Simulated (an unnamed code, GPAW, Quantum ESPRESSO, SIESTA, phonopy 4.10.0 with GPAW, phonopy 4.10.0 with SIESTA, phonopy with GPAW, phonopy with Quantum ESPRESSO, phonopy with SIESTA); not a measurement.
# NaMgBr3 (Pm-3m): zone-centre modes from displaced atoms, part 2 of 2

Wanted: relaxed cell and Γ modes of NaMgBr3 (Pm-3m), from more than one program.

Quantum ESPRESSO 7.5; DFT LDA, scalar-relativistic, plane waves, JTH PAW pseudopotentials (first level; the others are named where they enter).

So far, highest optical zone-centre mode (no LO-TO term) (cm⁻¹): step 5 (from forces to phonons, Quantum ESPRESSO LDA (own cell)) 251.

The structure was built from a prototype and need not be the compound's stable phase.

### 7. From forces to phonons, GPAW LDA

Level of this step: DFT LDA, scalar-relativistic, plane waves, GPAW PAW setups (phonopy 4.10.0 with GPAW).

Input file phonons.py:

```python
import numpy as np
import phonopy

ph = phonopy.load('phonopy_disp.yaml', produce_fc=False, is_nac=False)
f = np.load('forces.npy')
ph.forces = f - f.mean(axis=1, keepdims=True)
ph.produce_force_constants()
ph.symmetrize_force_constants()
ph.run_qpoints([[0, 0, 0]])
print('THz', np.round(ph.qpoints.frequencies[0], 3))
ph.set_irreps([0, 0, 0], degeneracy_tolerance=0.05)
ph.show_irreps()
```

The run is started by

```sh
> python phonons.py
```

Output:

```text
THz [-2.461 -2.461 -2.461 -0.    -0.     0.     0.503  0.503  0.503  2.446
  2.446  2.446  7.485  7.485  7.485]

-------------------------------
  Irreducible representations
-------------------------------
q-point: [0. 0. 0.]
Point group: m-3m
Point group at q-point: m-3m

Original rotation matrices:

     1         2         3         4         5         6
 --------  --------  --------  --------  --------  --------
  1  0  0  -1  0  0   0 -1  0   0  1  0  -1  0  0   1  0  0
  0  1  0   0 -1  0   1  0  0  -1  0  0   0 -1  0   0  1  0
  0  0  1   0  0 -1   0  0  1   0  0 -1   0  0  1   0  0 -1

     7         8         9        10        11        12
 --------  --------  --------  --------  --------  --------
  0  1  0   0 -1  0   1  0  0  -1  0  0   0 -1  0   0  1  0
 -1  0  0   1  0  0   0 -1  0   0  1  0  -1  0  0   1  0  0
  0  0  1   0  0 -1   0  0 -1   0  0  1   0  0 -1   0  0  1

    13        14        15        16        17        18
 --------  --------  --------  --------  --------  --------
 -1  0  0   1  0  0   0  1  0   0 -1  0   0  0  1   0  0 -1
  0  1  0   0 -1  0   1  0  0  -1  0  0   1  0  0  -1  0  0
  0  0 -1   0  0  1   0  0 -1   0  0  1   0  1  0   0 -1  0

    19        20        21        22        23        24
 --------  --------  --------  --------  --------  --------
  0  0  1   0  0 -1   0  0  1   0  0 -1   0  0  1   0  0 -1
  0 -1  0   0  1  0  -1  0  0   1  0  0   0  1  0   0 -1  0
  1  0  0  -1  0  0   0 -1  0   0  1  0  -1  0  0   1  0  0

    25        26        27        28        29        30
 --------  --------  --------  --------  --------  --------
  0  0 -1   0  0  1   0  0 -1   0  0  1   0  0 -1   0  0  1
  1  0  0  -1  0  0   0 -1  0   0  1  0  -1  0  0   1  0  0
  0 -1  0   0  1  0  -1  0  0   1  0  0   0  1  0   0 -1  0

    31        32        33        34        35        36
 --------  --------  --------  --------  --------  --------
  0  0 -1   0  0  1   0  1  0   0 -1  0   1  0  0  -1  0  0
[...]
37        38        39        40        41        42
 --------  --------  --------  --------  --------  --------
[...]
43        44        45        46        47        48
 --------  --------  --------  --------  --------  --------
[...]
Transformation matrix:

 1.000  0.000  0.000
 0.000  1.000  0.000
 0.000  0.000  1.000

Rotation matrices after transformation matrix:

     E         i        C4        S4       C4^2       sgh
 --------  --------  --------  --------  --------  --------
[...]
C4        S4       C4^2       sgh       C2        sgd
 --------  --------  --------  --------  --------  --------
[...]
C4^2       sgh       C2        sgd       C3        S6
 --------  --------  --------  --------  --------  --------
[...]
C2        sgd       C3        S6        C4        S4
 --------  --------  --------  --------  --------  --------
[...]
C3        S6        C2        sgd       C3        S6
 --------  --------  --------  --------  --------  --------
[...]
C4        S4        C3        S6        C4        S4
 --------  --------  --------  --------  --------  --------
[...]
0  1  0   0 -1  0   0  0  1   0  0 -1   0  0  1   0  0 -1
  1  0  0  -1  0  0   1  0  0  -1  0  0   0 -1  0   0  1  0

    C3        S6        C2        sgd       C3        S6
 --------  --------  --------  --------  --------  --------
  0 -1  0   0  1  0  -1  0  0   1  0  0   0 -1  0   0  1  0
  0  0  1   0  0 -1   0  0  1   0  0 -1   0  0 -1   0  0  1
 -1  0  0   1  0  0   0  1  0   0 -1  0   1  0  0  -1  0  0

    C2        sgd       C3        S6        C4        S4
 --------  --------  --------  --------  --------  --------
 -1  0  0   1  0  0   0  1  0   0 -1  0   1  0  0  -1  0  0
  0  0 -1   0  0  1   0  0 -1   0  0  1   0  0 -1   0  0  1
  0 -1  0   0  1  0  -1  0  0   1  0  0   0  1  0   0 -1  0

Character table:

  1 (  -2.461): T1u
    ( 3,   0.0) ( 3, 180.0) ( 1,   0.0) ( 1, 180.0) ( 1, 180.0) ( 1,   0.0)
    ( 1,   0.0) ( 1, 180.0) ( 1, 180.0) ( 1,   0.0) ( 1, 180.0) ( 1,   0.0)
    ( 1, 180.0) ( 1,   0.0) ( 1, 180.0) ( 1,   0.0) ( 0,   0.0) ( 0,   0.0)
    ( 1, 180.0) ( 1,   0.0) ( 0,   0.0) ( 0,   0.0) ( 1,   0.0) ( 1, 180.0)
    ( 0,   0.0) ( 0,   0.0) ( 1, 180.0) ( 1,   0.0) ( 0,   0.0) ( 0,   0.0)
    ( 1,   0.0) ( 1, 180.0) ( 0,   0.0) ( 0,   0.0) ( 1,   0.0) ( 1, 180.0)
    ( 0,   0.0) ( 0,   0.0) ( 1, 180.0) ( 1,   0.0) ( 0,   0.0) ( 0,   0.0)
    ( 1, 180.0) ( 1,   0.0) ( 0,   0.0) ( 0,   0.0) ( 1,   0.0) ( 1, 180.0)

  4 (  -0.000): T1u
    ( 3,   0.0) ( 3, 180.0) ( 1,   0.0) ( 1, 180.0) ( 1, 180.0) ( 1,   0.0)
    ( 1,   0.0) ( 1, 180.0) ( 1, 180.0) ( 1,   0.0) ( 1, 180.0) ( 1,   0.0)
    ( 1, 180.0) ( 1,   0.0) ( 1, 180.0) ( 1,   0.0) ( 0,   0.0) ( 0,   0.0)
    ( 1, 180.0) ( 1,   0.0) ( 0,   0.0) ( 0,   0.0) ( 1,   0.0) ( 1, 180.0)
    ( 0,   0.0) ( 0,   0.0) ( 1, 180.0) ( 1,   0.0) ( 0,   0.0) ( 0,   0.0)
    ( 1,   0.0) ( 1, 180.0) ( 0,   0.0) ( 0,   0.0) ( 1,   0.0) ( 1, 180.0)
    ( 0,   0.0) ( 0,   0.0) ( 1, 180.0) ( 1,   0.0) ( 0,   0.0) ( 0,   0.0)
    ( 1, 180.0) ( 1,   0.0) ( 0,   0.0) ( 0,   0.0) ( 1,   0.0) ( 1, 180.0)

  7 (   0.503): T2u
[...]
10 (   2.446): T1u
[...]
13 (   7.485): T1u
    ( 3,   0.0) ( 3, 180.0) ( 1,   0.0) ( 1, 180.0) ( 1, 180.0) ( 1,   0.0)
    ( 1,   0.0) ( 1, 180.0) ( 1, 180.0) ( 1,   0.0) ( 1, 180.0) ( 1,   0.0)
    ( 1, 180.0) ( 1,   0.0) ( 1, 180.0) ( 1,   0.0) ( 0,   0.0) ( 0,   0.0)
    ( 1, 180.0) ( 1,   0.0) ( 0,   0.0) ( 0,   0.0) ( 1,   0.0) ( 1, 180.0)
    ( 0,   0.0) ( 0,   0.0) ( 1, 180.0) ( 1,   0.0) ( 0,   0.0) ( 0,   0.0)
    ( 1,   0.0) ( 1, 180.0) ( 0,   0.0) ( 0,   0.0) ( 1,   0.0) ( 1, 180.0)
    ( 0,   0.0) ( 0,   0.0) ( 1, 180.0) ( 1,   0.0) ( 0,   0.0) ( 0,   0.0)
    ( 1, 180.0) ( 1,   0.0) ( 0,   0.0) ( 0,   0.0) ( 1,   0.0) ( 1, 180.0)
```

Numbers from this step:

```yaml
highest_optical_zone_centre_mode_no_lo_to_term: 249.7 cm⁻¹
lowest_optical_zone_centre_mode: -82.1 cm⁻¹
```

No LO-TO term; unit eigenvectors of the mass-weighted matrix. The modes at Γ (shares of kinetic energy by element, %) (negative means imaginary):

```tsv
mode	frequency (cm⁻¹)	symmetry	Na %	Mg %	Br %
1	-82.1	T1u	88	0	12
2	-82.1	T1u	88	0	12
3	-82.1	T1u	88	0	12
4	0.0	T1u	8	8	84
5	0.0	T1u	8	8	84
6	0.0	T1u	8	8	84
7	16.8	T2u	0	0	100
8	16.8	T2u	0	0	100
9	16.8	T2u	0	0	100
10	81.6	T1u	4	28	68
11	81.6	T1u	4	28	68
12	81.6	T1u	4	28	68
13	249.7	T1u	0	63	37
14	249.7	T1u	0	63	37
15	249.7	T1u	0	63	37
```

The highest optical mode goes from 251.2 cm⁻¹ in the first level to 249.7 cm⁻¹ in the same cell.

### 8. Side by side: Quantum ESPRESSO LDA JTH PAW 50 (own cell) and GPAW LDA 650

Modes are matched by rank at each shared wavevector, so modes of unlike symmetry can be paired where their order differs.

Numbers from this step:

```yaml
root_mean_square_difference: 0.93 cm⁻¹
largest_difference: 1.53 cm⁻¹
```

Mode numbers are those of the first run; the acoustic modes at Γ are left out. Frequencies side by side, by row:

```tsv
q (reciprocal lattice)	mode	Quantum ESPRESSO LDA JTH PAW 50 (own cell) (cm⁻¹)	GPAW LDA 650 (cm⁻¹)
0 0 0	1	-81.26	-82.1
0 0 0	2	-81.26	-82.1
0 0 0	3	-81.26	-82.1
0 0 0	7	16.4	16.78
0 0 0	8	16.4	16.78
0 0 0	9	16.4	16.78
0 0 0	10	81.07	81.6
0 0 0	11	81.07	81.6
0 0 0	12	81.07	81.6
0 0 0	13	251.2	249.7
0 0 0	14	251.2	249.7
0 0 0	15	251.2	249.7
```

The largest difference on the solved modes is 1.53 cm⁻¹, 0.61 % of the first level's highest frequency.

### 9. Forces on displaced atoms, SIESTA LDA DZP

Strictly confined atomic orbitals (DZP) keep the basis small; forces then carry an error of the basis and a ripple from the real-space grid.

This step: DFT LDA, numerical atomic orbitals (DZP), PseudoDojo norm-conserving pseudopotentials converted to PSML (SIESTA 5.4.2).

Input file forces.py:

```python
import os
import numpy as np
from ase.io import read, write
from ase.units import Rydberg
from ase.calculators.siesta import Siesta
from ase.calculators.siesta.parameters import Species
from glob import glob

def calculator(label):
    return Siesta(label='siesta', directory=label, command='mpirun -n 4 siesta < PREFIX.fdf > PREFIX.out', xc='PW92', basis_set='DZP',
                  energy_shift=0.02 * Rydberg, mesh_cutoff=800 * Rydberg, spin='non-polarized', pseudo_path=os.path.abspath('pseudo'), symlink_pseudos=True,
                  species=[Species(symbol=e, basis_set='DZP', pseudopotential=e + '.psml') for e in ['Na', 'Mg', 'Br']],
                  fdf_arguments={'kgrid.MonkhorstPack': ['4 0 0 0.0', '0 4 0 0.0', '0 0 4 0.0'], 'SCF.DM.Tolerance': 1e-6, 'MaxSCFIterations': 200, 'SCF.MustConverge': True,
                                 'ElectronicTemperature': '0.01 eV', 'SCF.Mixer.Weight': 0.2, 'SCF.Mixer.History': 8, 'Diag.ParallelOverK': True,
                                 'Grid.CellSampling': ['0.5 0.5 0.0', '0.5 0.0 0.5', '0.0 0.5 0.5']})

forces = []
for name in sorted(glob('POSCAR-*')):
    atoms = read(name, format='vasp')
    atoms.calc = calculator(name.replace('POSCAR', 'disp'))
    forces.append(atoms.get_forces())
    print(name, 'energy', round(atoms.get_potential_energy(), 6), 'eV  largest force', round(float(abs(forces[-1]).max()), 5), 'eV/A', flush=True)
np.save('forces.npy', np.array(forces))
```

Input file POSCAR:

```
Na Mg Br
 1.0000000000000000
     5.1554729000000012    0.0000000000000000    0.0000000000000000
     0.0000000000000000    5.1554729000000012    0.0000000000000000
     0.0000000000000000    0.0000000000000000    5.1554729000000012
 Na  Mg  Br 
   1   1   3
Direct
  0.0000000000000000  0.0000000000000000  0.0000000000000000
  0.5000000000000000  0.5000000000000000  0.5000000000000000
  0.5000000000000000  0.5000000000000000  0.0000000000000000
  0.5000000000000000  0.0000000000000000  0.5000000000000000
  0.0000000000000000  0.5000000000000000  0.5000000000000000
```

Input file displace.py:

```python
import phonopy
from phonopy.interface.calculator import read_crystal_structure, write_supercells_with_displacements

cell, info = read_crystal_structure('POSCAR', interface_mode='vasp')
ph = phonopy.Phonopy(cell, supercell_matrix=[1, 1, 1], primitive_matrix='P')
ph.generate_displacements(distance=0.02)
write_supercells_with_displacements('vasp', ph.supercell, ph.supercells_with_displacements)
ph.save('phonopy_disp.yaml')
print(len(ph.supercells_with_displacements), 'displaced supercells of', len(ph.supercell), 'atoms')
```

The run is started by

```sh
> python displace.py
> python forces.py
```

Output:

```text
POSCAR-001 energy -4143.244219 eV  largest force 0.00425 eV/A
POSCAR-002 energy -4143.24342 eV  largest force 0.10252 eV/A
POSCAR-003 energy -4143.243445 eV  largest force 0.10904 eV/A
```

Hardware: 4 MPI ranks of Arm Neoverse V1, shared host.

Numbers from this step:

```yaml
net_force_left_over_by_displaced_cell: 3.30e-4, 1.00e-4, 1.00e-4 eV/Å
```

The largest force components lie between 0.0043 and 0.11 eV/Å; forces this small want a tight SCF.

### 10. Force constants by phonopy, SIESTA LDA DZP

phonons.py is that of step 7.

The run is started by

```sh
> python phonons.py
```

Output:

```text
THz [-1.241 -1.241 -1.241 -0.76  -0.76  -0.76  -0.    -0.     0.     2.068
  2.068  2.068  7.898  7.898  7.898]

-------------------------------
  Irreducible representations
-------------------------------
q-point: [0. 0. 0.]
Point group: m-3m
Point group at q-point: m-3m

Original rotation matrices:

     1         2         3         4         5         6
 --------  --------  --------  --------  --------  --------
  1  0  0  -1  0  0   0 -1  0   0  1  0  -1  0  0   1  0  0
  0  1  0   0 -1  0   1  0  0  -1  0  0   0 -1  0   0  1  0
  0  0  1   0  0 -1   0  0  1   0  0 -1   0  0  1   0  0 -1

     7         8         9        10        11        12
 --------  --------  --------  --------  --------  --------
[...]
13        14        15        16        17        18
 --------  --------  --------  --------  --------  --------
[...]
37        38        39        40        41        42
[...]
43        44        45        46        47        48
[...]
Transformation matrix:

 1.000  0.000  0.000
 0.000  1.000  0.000
[...]
C2        sgd       C3        S6        C4        S4
[...]
C3        S6        C2        sgd       C3        S6
[...]
C4        S4        C3        S6        C4        S4
[...]
C3        S6        C2        sgd       C3        S6
 --------  --------  --------  --------  --------  --------
[...]
C2        sgd       C3        S6        C4        S4
 --------  --------  --------  --------  --------  --------
[...]
0  0 -1   0  0  1   0  0 -1   0  0  1   0  0 -1   0  0  1
  0 -1  0   0  1  0  -1  0  0   1  0  0   0  1  0   0 -1  0

Character table:

  1 (  -1.241): T1u
    ( 3,   0.0) ( 3, 180.0) ( 1,   0.0) ( 1, 180.0) ( 1, 180.0) ( 1,   0.0)
    ( 1,   0.0) ( 1, 180.0) ( 1, 180.0) ( 1,   0.0) ( 1, 180.0) ( 1,   0.0)
    ( 1, 180.0) ( 1,   0.0) ( 1, 180.0) ( 1,   0.0) ( 0,   0.0) ( 0,   0.0)
[...]
4 (  -0.760): T2u
[...]
7 (   0.000): T1u
[...]
10 (   2.068): T1u
[...]
13 (   7.898): T1u
[...]
( 0,   0.0) ( 0,   0.0) ( 1, 180.0) ( 1,   0.0) ( 0,   0.0) ( 0,   0.0)
    ( 1, 180.0) ( 1,   0.0) ( 0,   0.0) ( 0,   0.0) ( 1,   0.0) ( 1, 180.0)
```

Worked out from the results:

```
highest optical zone-centre mode (no LO-TO term) : 263.4 cm⁻¹
lowest optical zone-centre mode                  : -41.39 cm⁻¹
```

No LO-TO term; unit eigenvectors of the mass-weighted matrix. Modes at Γ, with each element's share of the kinetic energy (negative means imaginary):

```tsv
mode	frequency (cm⁻¹)	symmetry	Na %	Mg %	Br %
1	-41.4	T1u	63	6	31
2	-41.4	T1u	63	6	31
3	-41.4	T1u	63	6	31
4	-25.3	T2u	0	0	100
5	-25.3	T2u	0	0	100
6	-25.3	T2u	0	0	100
7	0.0	T1u	8	8	84
8	0.0	T1u	8	8	84
9	0.0	T1u	8	8	84
10	69.0	T1u	29	23	48
11	69.0	T1u	29	23	48
12	69.0	T1u	29	23	48
13	263.4	T1u	0	63	37
14	263.4	T1u	0	63	37
15	263.4	T1u	0	63	37
```

Displacements in mode 2 (-41.4 cm⁻¹), the largest set to 1:
```
Na1 -0.06  0.23  1.00
Mg2 -0.02  0.07  0.29
Br3  0.01 -0.06  0.13
Br4  0.01  0.03 -0.25
Br5 -0.01 -0.06 -0.25
```

Displacements in mode 4 (-25.3 cm⁻¹), the largest set to 1:
```
Na1  0.00  0.00  0.00
Mg2  0.00  0.00  0.00
Br3 -0.06  0.54  0.00
Br4  0.06  0.00 -1.00
Br5  0.00 -0.54  1.00
```

The highest optical mode goes from 251 cm⁻¹ in the first level to 263 cm⁻¹ in the same cell.

### 11. The two compared: Quantum ESPRESSO LDA JTH PAW 50 (own cell) and SIESTA LDA DZP

Worked out from the results:

```
root-mean-square difference : 30.12 cm⁻¹
largest difference          : 41.74 cm⁻¹
```

Optical modes, paired by symmetry label. Frequencies side by side, by row:

```tsv
q (reciprocal lattice)	mode	Quantum ESPRESSO LDA JTH PAW 50 (own cell) (cm⁻¹)	SIESTA LDA DZP (cm⁻¹)
0 0 0	1	-81.26	-41.39
0 0 0	2	-81.26	-41.39
0 0 0	3	-81.26	-41.39
0 0 0	7	16.4	-25.34
0 0 0	8	16.4	-25.34
0 0 0	9	16.4	-25.34
0 0 0	10	81.07	68.97
0 0 0	11	81.07	68.97
0 0 0	12	81.07	68.97
0 0 0	13	251.2	263.4
0 0 0	14	251.2	263.4
0 0 0	15	251.2	263.4
```

The largest difference on the solved modes is 41.7 cm⁻¹, 17 % of the first level's highest frequency, on a mode that goes from 16 to 25i cm⁻¹.

### 12. All levels side by side

Results are set side by side.

Optical modes at the zone centre, no LO-TO term. Levels:

```tsv
level	volume (Å³/atom)	highest (cm⁻¹)	median (cm⁻¹)	lowest optical (cm⁻¹)	imaginary modes
Quantum ESPRESSO LDA JTH PAW 50 (own cell)	27.41	251.2	48.7	-81.3	3
GPAW LDA 650	27.41	249.7	49.2	-82.1	3
SIESTA LDA DZP	27.41	263.4	21.8	-41.4	6
```

The highest mode spans 249.7 to 263.4 cm⁻¹ over the rows.

### 13. Results

| Item | Value |
| --- | --- |
| space group after relaxation | Pm-3m |
| highest and lowest optical mode, Quantum ESPRESSO LDA JTH PAW 50 (own cell) | 251 and -81 cm⁻¹ |
| highest and lowest optical mode, GPAW LDA 650 | 250 and -82 cm⁻¹ |
| highest and lowest optical mode, SIESTA LDA DZP | 263 and -41 cm⁻¹ |
| highest optical zone-centre mode (no LO-TO term) (first level) | 251.2 cm⁻¹ |

What this shows: With Quantum ESPRESSO LDA the optical modes of NaMgBr3 at the zone centre run from 81i to 251 cm⁻¹, so the structure is a saddle point at this level. Without the LO-TO term the highest polar mode is the transverse one. In the first level's cell, GPAW LDA 650 misses Quantum ESPRESSO LDA JTH PAW 50 by 0.37 %, and SIESTA LDA DZP, the farthest, misses it by 12 % of its highest frequency (root mean square). GPAW LDA 650 and SIESTA LDA DZP stand 12 % apart by the same measure. Imaginary modes count as negative numbers here; near zero a small change of the force constants moves a frequency far, so these shares overstate differences in soft modes and another measure could rank the levels otherwise. Where modes are paired by rank, a crossing of modes can hide larger changes than these shares show. Every level has imaginary modes at the zone centre, so this structure is a saddle point. No LO-TO term was added to the displaced-cell results, so polar modes near Γ lack their splitting. These are harmonic frequencies at zero temperature: anharmonic shifts and linewidths and thermal expansion are left out. The unnamed code's run uses PAW files made for PBE under another functional. The structure is a hypothetical one, built on a prototype.

[Host names and launcher messages were left out of these logs when they were recorded.]

[Logs are printed without paths, hosts, clocks, repeated set-up lines and the standing remarks that a program may print on its own settings, such as how far it seeks lower states.]

[Hosts, paths, dates, database ids (printed as entryN), source tags and the programs' standing remarks are cut or masked in the printed files.]
